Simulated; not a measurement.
# What GeCl2 (model cell, started as fluorite) distorts into, part 2 of 2

Aim: this structure of GeCl2 (model cell, started as fluorite) is to be tested for unstable modes, and one is followed downhill.

DFT PBEsol, scalar-relativistic, plane waves, PAW.

So far, highest frequency on the path or at a solved wavevector (cm⁻¹): step 2 (phonons on a q mesh) 234. Also lowest frequency on the path (cm⁻¹): step 2 -82.6.

The structure was built from a prototype and need not be the compound's stable phase.

### 4. The mode frozen in, largest atomic shift 0.14 Å

The atoms are moved along the unstable eigenvector, the largest shift by 0.14 Å, with the cell fixed.

Contents of input.yaml:

```yaml
crystal:
  lattice:
    - [0.0, -3.2449479433, -3.2449479433]
    - [0.0, 3.2449479433, -3.2449479433]
    - [12.9797917732, 0.0, 0.0]
  atoms:
    - { symbol: Ge, position: [0.5, 0.5, 0.75] }
    - { symbol: Ge, position: [0.5, 0.5, 0.25] }
    - { symbol: Ge, position: [0.0305074075, 0.0, 0.5] }
    - { symbol: Ge, position: [-0.0305074075, 0.0, 0.0] }
    - { symbol: Cl, position: [0.0095983039, 0.5, 0.875] }
    - { symbol: Cl, position: [-0.0095983039, 0.5, 0.375] }
    - { symbol: Cl, position: [0.4793154469, 0.0, 0.625] }
    - { symbol: Cl, position: [0.5206845531, 0.0, 0.125] }
    - { symbol: Cl, position: [0.0095983039, 0.5, 0.125] }
    - { symbol: Cl, position: [-0.0095983039, 0.5, 0.625] }
    - { symbol: Cl, position: [0.5206845531, 0.0, 0.875] }
    - { symbol: Cl, position: [0.4793154469, 0.0, 0.375] }
kpoints:
  mp_grid: { grid: [6, 6, 2] }
hamiltonian:
  xc: pbesol
scf:
  occupations: { method: gaussian, width: 0.02 }
output:
  forces: true
  stress: true
  eigenvalues: true
  write_density: true
  write_potential: true
  elf: true
  volumetric_format: npy
```

Run with:

```sh
> dft run input.yaml --threads 4 --pin off --max-ram 7168MiB --backend cpu --events-out ev --progress --plain --runs-dir out
```

Numbers of over 12 decimals in the logs are rounded to 6 here.

Log:

```text
[...]
Crystal: 12 atoms, lattice volume = 273.346 Å³
Basis set: ecut = 420 eV, 5363 PW (Γ), exchange–correlation on 64×64×180 points (8 copies of the dense FFT grid, shifted against one another)
Bands: 68, of which v1, the nominal top of the filled ones, is band 56 counted from 1 (55 counted from 0)
Symmetry: 8 space group operations
[...]
k-points: 32 of 72
[...]
k-point 0: bands = [... 52 lower, 3.3234, 3.6650, 3.6790, 4.0370, 6.7084, 6.9478, 6.9498, 7.0437, ... 8 higher]
  k-point 1: bands = [... 52 lower, 3.5688, 3.5688, 3.6285, 3.6285, 6.8636, 6.8636, 7.1179, 7.1179, ... 8 higher]
  k-point 2: bands = [... 52 lower, 3.4621, 3.7608, 3.8293, 3.9819, 7.0278, 7.2121, 7.2674, 7.4135, ... 8 higher]
  k-point 31: bands = [... 52 lower, 3.9778, 3.9778, 3.9926, 3.9926, 7.8234, 7.8234, 7.8392, 7.8392, ... 8 higher]
[key lines of the parts left out:]
SCF converged after 7 iterations
Free energy (F): -25508.212290 eV
Fermi energy:    5.548720 eV
P = ⅓ Tr σ = 0.3267 GPa (3.267 kbar)
```

It took 8.7 s on 4 threads of Arm Neoverse V2, shared host; peak memory 0.94 GiB.

Numbers from this step:

| Property | Result |
| --- | --- |
| pressure | 0.3267 GPa |
| gap on the k-mesh | 2.319 eV |
| energy from the undistorted cell | -2.881 meV/atom |

The energy, extrapolated to zero smearing, is -2.88 meV/atom against the undistorted cell.

The run ends at a pressure of 0.33 GPa, with forces up to 0.10 eV/Å.

### 5. Energy along the mode, all amplitudes (two of the runs are shown above)

An imaginary frequency means negative curvature, so the energy should fall and then rise again as anharmonic terms take over.

Numbers from this step:

```
depth at the lowest point sampled  : 2.881 meV/atom
largest atomic shift at that point : 0.14 Å
```

Table of energy from the parent by largest atomic shift:

```csv
largest atomic shift (Å),energy from the parent (meV/atom)
0.000,0
0.040,-0.332
0.080,-1.22
0.140,-2.88
0.220,-2.73
0.320,10.0
```

Displacement at unit largest shift by atom:

```csv
atom,x (Å),y (Å),z (Å),size
Ge1,0.000,0.000,0.000,0.000
Ge2,0.000,0.000,0.000,0.000
Ge3,0.000,-0.707,-0.707,1.000
Ge4,0.000,0.707,0.707,1.000
Cl5,0.000,-0.222,-0.222,0.314
Cl6,0.000,0.222,0.222,0.314
Cl7,0.000,0.479,0.479,0.677
Cl8,0.000,-0.479,-0.479,0.677
Cl9,0.000,-0.222,-0.222,0.314
Cl10,0.000,0.222,0.222,0.314
Cl11,0.000,-0.479,-0.479,0.677
Cl12,0.000,0.479,0.479,0.677
```

The lowest of the steps tried is at 0.14 Å, 2.88 meV/atom below the parent; the bottom of the well need not coincide with a step.

### 6. Relaxation from the frozen mode

Starting from the lowest point found, all atoms and the cell are let go, so that strain and other modes of the same symmetry can join in.

Edit input.yaml of step 4 so:

```diff
@@ -23,3 +23,3 @@
 scf:
-  occupations: { method: gaussian, width: 0.02 }
+  occupations: { method: fixed }
 output:
@@ -28,5 +28,6 @@
   eigenvalues: true
-  write_density: true
-  write_potential: true
-  elf: true
-  volumetric_format: npy
+relax:
+  adjacent_minimum: "off"
+  f_tol: 0.002
+  max_steps: 120
+  cell: { stress_tol: 0.03 }
```

Log:

```text
[...]
Crystal: 12 atoms, lattice volume = 273.346 Å³
Basis set: ecut = 420 eV, 5363 PW (Γ), exchange–correlation on 64×64×180 points (8 copies of the dense FFT grid, shifted against one another)
Bands: 68, of which v1, the nominal top of the filled ones, is band 56 counted from 1 (55 counted from 0)
Symmetry: 8 space group operations
[...]
k-points: 32 of 72
[...]
SCF iter   1: F=—  HF=-25508.234935 eV  |F-HF|=—  |Δ(HF+E_count)|=         —  Δρ=4.30e-3  dr2=7.54e-2  ethr=1.77e-3  ⟨swp⟩=4.7  Hψ=6807  notcnv=0  defer=235
[...]
SCF iter   7: F=-25508.212290 eV  HF=-25508.212290 eV  |F-HF|=8.18e-8  |Δ(HF+E_count)|=   2.91e-6  Δρ=3.04e-6  dr2=3.65e-8  ethr=8.93e-11  ⟨swp⟩=10.9  Hψ=10776  notcnv=0
SCF 1 converged in 7 iterations: F = -25508.212290 eV  dr2 = 3.65e-8
[...]
relax step   1: F+E_penalty+E_count = -25508.21229038 eV  Δ(F+E_penalty+E_count) = +0.000e0 eV  max|allowed force component| = 7.336e-2 eV/Å  Δτ_max = 0.0000 Å  P = +0.327 GPa  Ω = 273.346 Å³  (7 SCF iters, dr2 threshold 1.00e-7 eV, accepted)
Crystal: 12 atoms, lattice volume = 276.452 Å³
Basis set: ecut = 420 eV, 5419 PW (Γ), exchange–correlation on 64×64×180 points (8 copies of the dense FFT grid, shifted against one another)
[...]
iter 1 solved again at ethr=1.38e-5 eV; its pass at ethr=3.10e-3 eV (dr2=1.54e-2 eV) is discarded
[...]
SCF iter   6: F=-25508.219009 eV  HF=-25508.219009 eV  |F-HF|=4.49e-7  |Δ(HF+E_count)|=   1.04e-6  Δρ=7.58e-6  dr2=2.11e-7  ethr=5.31e-10  ⟨swp⟩=9.6  Hψ=10309  notcnv=0
SCF 2 converged in 6 iterations: F = -25508.219009 eV  dr2 = 2.11e-7
relax step   2: F+E_penalty+E_count = -25508.21900945 eV  Δ(F+E_penalty+E_count) = -6.719e-3 eV  max|allowed force component| = 1.176e-1 eV/Å  Δτ_max = 0.0524 Å  P = -0.156 GPa  Ω = 276.452 Å³  energy of the carried Pulay correction = -1.738e-4 eV  (6 SCF iters, dr2 threshold 5.95e-7 eV, accepted)
Crystal: 12 atoms, lattice volume = 276.343 Å³
[...]
SCF iter   4: F=-25508.225819 eV  HF=-25508.225818 eV  |F-HF|=2.03e-7  |Δ(HF+E_count)|=   1.86e-6  Δρ=1.31e-5  dr2=5.75e-7  ethr=7.71e-10  ⟨swp⟩=8.5  Hψ=10359  notcnv=0
SCF 3 converged in 4 iterations: F = -25508.225819 eV  dr2 = 5.75e-7
relax step   3: F+E_penalty+E_count = -25508.22581853 eV  Δ(F+E_penalty+E_count) = -6.809e-3 eV  max|allowed force component| = 8.070e-2 eV/Å  Δτ_max = 0.0131 Å  P = -0.113 GPa  Ω = 276.343 Å³  energy of the carried Pulay correction = -1.676e-4 eV  (4 SCF iters, dr2 threshold 8.64e-7 eV, accepted)
[...]
relax step   4: F+E_penalty+E_count = -25508.23642787 eV  Δ(F+E_penalty+E_count) = -1.061e-2 eV  max|allowed force component| = 9.271e-3 eV/Å  Δτ_max = 0.0731 Å  P = +0.060 GPa  Ω = 277.155 Å³  energy of the carried Pulay correction = -2.128e-4 eV  (7 SCF iters, dr2 threshold 4.07e-7 eV, accepted)
[...]
relax step   5: F+E_penalty+E_count = -25508.23672412 eV  Δ(F+E_penalty+E_count) = -2.962e-4 eV  max|allowed force component| = 1.272e-3 eV/Å  Δτ_max = 0.0058 Å  P = -0.003 GPa  Ω = 277.586 Å³  energy of the carried Pulay correction = -2.367e-4 eV  (6 SCF iters, dr2 threshold 2.08e-8 eV, accepted)
[...]
relax step   6: F+E_penalty+E_count = -25508.23675162 eV  Δ(F+E_penalty+E_count) = -2.750e-5 eV  max|allowed force component| = 1.579e-3 eV/Å  Δτ_max = 0.0022 Å  P = -0.003 GPa  Ω = 277.610 Å³  energy of the carried Pulay correction = -2.380e-4 eV  (8 SCF iters, accepted)
[...]
relax step   7: F+E_penalty+E_count = -25508.23677187 eV  Δ(F+E_penalty+E_count) = -2.025e-5 eV  max|allowed force component| = 1.328e-3 eV/Å  Δτ_max = 0.0023 Å  P = -0.007 GPa  Ω = 277.648 Å³  energy of the carried Pulay correction = -2.401e-4 eV  (8 SCF iters, accepted)
[...]
SCF iter   7: F=-25508.237028 eV  HF=-25508.237028 eV  |F-HF|=1.75e-10  |Δ(HF+E_count)|=   3.21e-9  Δρ=1.07e-7  dr2=3.20e-11  ethr=1.00e-12  ⟨swp⟩=9.1  Hψ=11888  notcnv=0
SCF 8 converged in 7 iterations: F = -25508.237028 eV  dr2 = 3.20e-11
relax step   8: F+E_penalty+E_count = -25508.23702783 eV  Δ(F+E_penalty+E_count) = -2.560e-4 eV  max|allowed force component| = 1.326e-3 eV/Å  Δτ_max = 0.0000 Å  P = -0.007 GPa  Ω = 277.648 Å³  stress off target by 1.30e-2 GPa  SCF on the basis re-selected at this cell (its energy is not comparable with the rows above)  (7 SCF iters)
basis re-selected at this cell: Δ(F+E_penalty+E_count) = -2.560e-4 eV, ΔP = -0.000 GPa vs the last step (what re-selecting the basis moved, of the pressure what is left beyond the Pulay correction that the steps carried, after the strain that the cell walked since its last selection, with what the two solves' SCF thresholds leave and, on support functions, any second-order correction that the steps lacked; it is no m [...]
SCF converged after 7 iterations
Free energy (F): -25508.237028 eV
[...]
Internal energy: -25508.237028 eV  (E = F + TS)
E sigma→0 (E₀):  -25508.237028 eV
Fermi energy:    4.239109 eV
[...]
--- Forces (eV/Å), atoms counted from 1 ---
  atom   1  Ge     0.00000000     0.00000000     0.00000000
  atom   2  Ge    -0.00000000     0.00000000     0.00000000
  atom   3  Ge     0.00000000    -0.00059845    -0.00059845
  atom   4  Ge     0.00000000     0.00059845     0.00059845
  atom   5  Cl     0.00066930    -0.00132628    -0.00132628
  atom   6  Cl     0.00066930     0.00132628     0.00132628
  atom   7  Cl     0.00038392    -0.00060209    -0.00060209
  atom   8  Cl     0.00038392     0.00060209     0.00060209
  atom   9  Cl    -0.00066930    -0.00132628    -0.00132628
  atom  10  Cl    -0.00066930     0.00132628     0.00132628
  atom  11  Cl    -0.00038392     0.00060209     0.00060209
  atom  12  Cl    -0.00038392    -0.00060209    -0.00060209
  max |Σ_I F_I| component: 1.73e-18 eV/Å
--- Stress (GPa, compression-positive) ---
       -0.002541       0.000000      -0.000000
        0.000000      -0.009462      -0.003494
       -0.000000      -0.003494      -0.009462
  P = ⅓ Tr σ = -0.0072 GPa (-0.072 kbar)
--- Band table (eV; the first three rows and the last of 32) ---
  k-point 0: bands = [... 52 lower, 3.2033, 3.4637, 3.4731, 3.8805, 6.4554, 6.7288, 6.8085, 6.9830, ... 8 higher]
  k-point 1: bands = [... 52 lower, 3.3732, 3.3732, 3.4673, 3.4673, 6.6228, 6.6228, 7.0842, 7.0842, ... 8 higher]
  k-point 2: bands = [... 52 lower, 3.2677, 3.5138, 3.7103, 3.8306, 6.7982, 6.9625, 7.1420, 7.2153, ... 8 higher]
  k-point 31: bands = [... 52 lower, 3.7414, 3.7414, 3.7834, 3.7834, 7.5680, 7.5680, 7.6503, 7.6503, ... 8 higher]
--- Relaxed structure (7 steps of the walk, 7 accepted, 1 SCFs on fresh bases) ---
  F+E_penalty+E_count = -25508.23702783 eV   max|allowed force component| = 1.326e-3 eV/Å   (the final SCF, on the basis selected at the relaxed cell)
  cell:  # Å, volume = 277.6475 Å³
    - [0, -3.280907, -3.280907]
    - [0, 3.260306, -3.260306]
    - [12.978114, 0, 0]
  atoms:
    - { symbol: Ge, position: [0.5, 0.500000, 0.750000] }
    - { symbol: Ge, position: [0.5, 0.500000, 0.25] }
    - { symbol: Ge, position: [0.056680, 0.0, 0.5] }
    - { symbol: Ge, position: [-0.056680, 0.0, 0] }
    - { symbol: Cl, position: [0.011476, 0.500000, 0.874290] }
    - { symbol: Cl, position: [-0.011476, 0.500000, 0.374290] }
    - { symbol: Cl, position: [0.477189, 0.0, 0.626313] }
    - { symbol: Cl, position: [0.522811, 0.0, 0.126313] }
    - { symbol: Cl, position: [0.011476, 0.500000, 0.125710] }
    - { symbol: Cl, position: [-0.011476, 0.500000, 0.625710] }
    - { symbol: Cl, position: [0.522811, 0.0, 0.873687] }
    - { symbol: Cl, position: [0.477189, 0.0, 0.373687] }
```

Run time: 61 s. Hardware: 4 threads; peak memory 0.99 GiB; 4 min of CPU time.

The steps of the relaxation:

```csv
step,energy less that of the first step (eV),largest force component (eV/Å),pressure (GPa),volume (Å³)
1,0.0000,0.0734,0.33,273.35
2,-0.0067,0.1176,-0.16,276.45
3,-0.0135,0.0807,-0.11,276.34
4,-0.0241,0.0093,0.06,277.15
5,-0.0244,0.0013,0.00,277.59
6,-0.0245,0.0016,0.00,277.61
7,-0.0245,0.0013,-0.01,277.65
8*,-0.0247,0.0013,-0.01,277.65
```

Relaxation steps marked * repeat the geometry before them on a plane-wave basis chosen anew for their cell, so energy and pressure can jump there.

Forces are held to the 8 operations that the run works with; a distortion that breaks them can't arise in this run.

```csv
cell as run,before,after,change
a (Å),4.589,4.640,+1.1 %
b (Å),4.589,4.611,+0.5 %
c (Å),12.980,12.978,-0.0 %
volume (Å³/atom),22.78,23.14,+1.6 %
```

The atoms that moved most (Å, as changes of fractional coordinates times the final cell):

```csv
atom,dx,dy,dz,length
Ge3,0.000,-0.086,-0.086,0.121
Ge4,0.000,0.086,0.086,0.121
Cl7,0.017,0.007,0.007,0.020
Cl8,0.017,-0.007,-0.007,0.020
Cl12,-0.017,0.007,0.007,0.020
Cl11,-0.017,-0.007,-0.007,0.020
Cl10,0.009,0.006,0.006,0.013
Cl5,-0.009,-0.006,-0.006,0.013
```

The relaxed structure:

```cif
data_structure
_symmetry_space_group_name_H-M 'P 1'
_symmetry_Int_Tables_number 1
_cell_length_a 4.6399
_cell_length_b 4.6108
_cell_length_c 12.9781
_cell_angle_alpha 90.000
_cell_angle_beta 90.000
_cell_angle_gamma 90.000
_cell_volume 277.65
loop_
_atom_site_label
_atom_site_type_symbol
_atom_site_fract_x
_atom_site_fract_y
_atom_site_fract_z
_atom_site_occupancy
Ge1 Ge 0.50000 0.50000 0.75000 1
Ge2 Ge 0.50000 0.50000 0.25000 1
Ge3 Ge 0.05668 0.00000 0.50000 1
Ge4 Ge 0.94332 0.00000 0.00000 1
Cl5 Cl 0.01148 0.50000 0.87429 1
Cl6 Cl 0.98852 0.50000 0.37429 1
Cl7 Cl 0.47719 0.00000 0.62631 1
Cl8 Cl 0.52281 0.00000 0.12631 1
Cl9 Cl 0.01148 0.50000 0.12571 1
Cl10 Cl 0.98852 0.50000 0.62571 1
Cl11 Cl 0.52281 0.00000 0.87369 1
Cl12 Cl 0.47719 0.00000 0.37369 1
```

This step gave:

* pressure: -0.007155 GPa
* gap on the k-mesh: 2.216 eV
* volume per atom: 23.14 Å³

The distorted start has space group Pmma; the relaxation ends in Pmma.

### 7. Summary of results

```yaml
unstable_mode_of_the_parent: q = (0, 0.25, 0.25), 79i cm⁻¹
depth_at_the_lowest_point_sampled: 2.88 meV/atom
largest_atomic_shift_at_that_point: 0.14 Å
space_group_reached_within_0p01_a: Pmma
energy_gained_over_the_parent_first_relaxation_on_the_mesh_of_the_frozen_mode: 4.94 meV/atom
volume_per_atom_phase_reached: 23.1 Å³
gap_on_the_k_mesh_phase_reached: 2.22 eV
```

What this shows: Along this mode the structure falls into Pmma, 4.94 meV/atom below the parent. At the parent's cell the well is 2.881 meV/atom deep on the steps tried, with its lowest point at a shift of 0.14 Å. Relaxing atoms and cell changes the gain by +2.06 meV/atom against the lowest step (energies at zero smearing). The modes of the phase reached were not computed on this path. Of the 6 patterns followed to their end from this parent, this one ends 113 meV/atom above the lowest, P4_12_12. Each path keeps the symmetry of its pattern, so a lower phase may lie along a pattern not tried. The program warns that the interpolation holds no quadrupole term, so branches close to Γ can be off in this crystal. The starting cell was built on a prototype and not taken from a measurement, so the phase need not exist.

[Logs are printed without paths, hosts, clocks, repeated set-up lines and the standing remarks that a program may print on its own settings, such as how far it seeks lower states.]

[Hosts, paths, dates, database ids (printed as entryN), source tags and the programs' standing remarks are cut or masked in the printed files.]
